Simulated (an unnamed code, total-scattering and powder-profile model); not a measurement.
**A powder scan of TiClF**

Simulated profile: kinematic lines, pseudo-Voigt shape with a Gaussian part from the instrument and a Lorentzian part 0.9λ/(D cos θ) + 4ε tan θ from the sample; no absorption or asymmetry.

Set-up: X-rays of λ = 0.4138 Å; 2° to 20° in steps of 0.003°; instrument width H² = U tan²θ + V tan θ + W with U = 0.000739, V = -0.000168, W = 0.000155 deg²; strongest peak 100000 counts, Poisson noise, background 2 % of it at low angle. The phase is pure TiClF. A made-up structure: cell and coordinates come from a PBEsol relaxation of a made-up starting structure. Peaks picked from the smoothed scan:

```csv
2θ (°),height,FWHM (°)
2.808,71.1,0.020
5.618,22.5,0.019
7.915,3.5,0.020
9.295,100.0,0.019
10.471,32.6,0.019
10.843,2.7,0.019
11.890,53.5,0.019
13.478,47.1,0.020
14.076,1.0,0.019
14.829,26.1,0.019
15.096,3.0,0.019
15.392,6.5,0.019
15.869,4.5,0.019
16.831,0.9,0.018
16.910,6.9,0.020
17.529,23.7,0.019
18.480,2.6,0.020
19.930,6.0,0.019
```

Picked widths are read at half the prominence, so those of peaks with close neighbours or at the end of the range are artefacts.

Q: What cell do the peaks give, and how far can it be trusted?

On tetragonal axes (1/d² = (h² + k²)/a² + l²/c²) the peaks free of neighbours at other d are 2.808° = 001, 5.618° = 002, 7.915° = 101, 9.295° = 102, 10.471° = 110, 10.843° = 111, 11.890° = 112, 14.829° = 200, 15.096° = 201, 15.392° = 114, 15.869° = 202, 16.910° = 006, 17.529° = 212, 18.480° = 106, 19.930° = 116. Least squares on the picked positions gives a = 3.2066 Å, c = 8.4431 Å, r.m.s. 0.0001° in 2θ. The other picked peaks are weak, overlap or lie at the end of the range, and are left out of the fit.

The simulation used a = 3.2066 Å, c = 8.4431 Å in P4/nmm, with crystallites of 200 nm; 23 lines above 0.2 % of the strongest lie in the range and 18 maxima were picked. The fitted edges miss the true ones by up to 0.0000 Å.

In the true structure no condition holds for general hkl: the lattice is primitive. Further conditions: hk0: h+k=2n (conditions on zones mark glide planes, those on rows screw axes). Absences alone leave P4/n and P4/nmm; intensities must choose among them.

Measured cost: 26 s on 4 threads of Arm Neoverse V1, shared host (unnamed code, cell relaxation, PBEsol, TiClF, 6 atoms, k-mesh 7×7×4, cutoff 420 eV).

[Logs are printed without paths, hosts, clocks, repeated set-up lines and the standing remarks that a program may print on its own settings, such as how far it seeks lower states.]

[A formula made up here can match a known compound.]
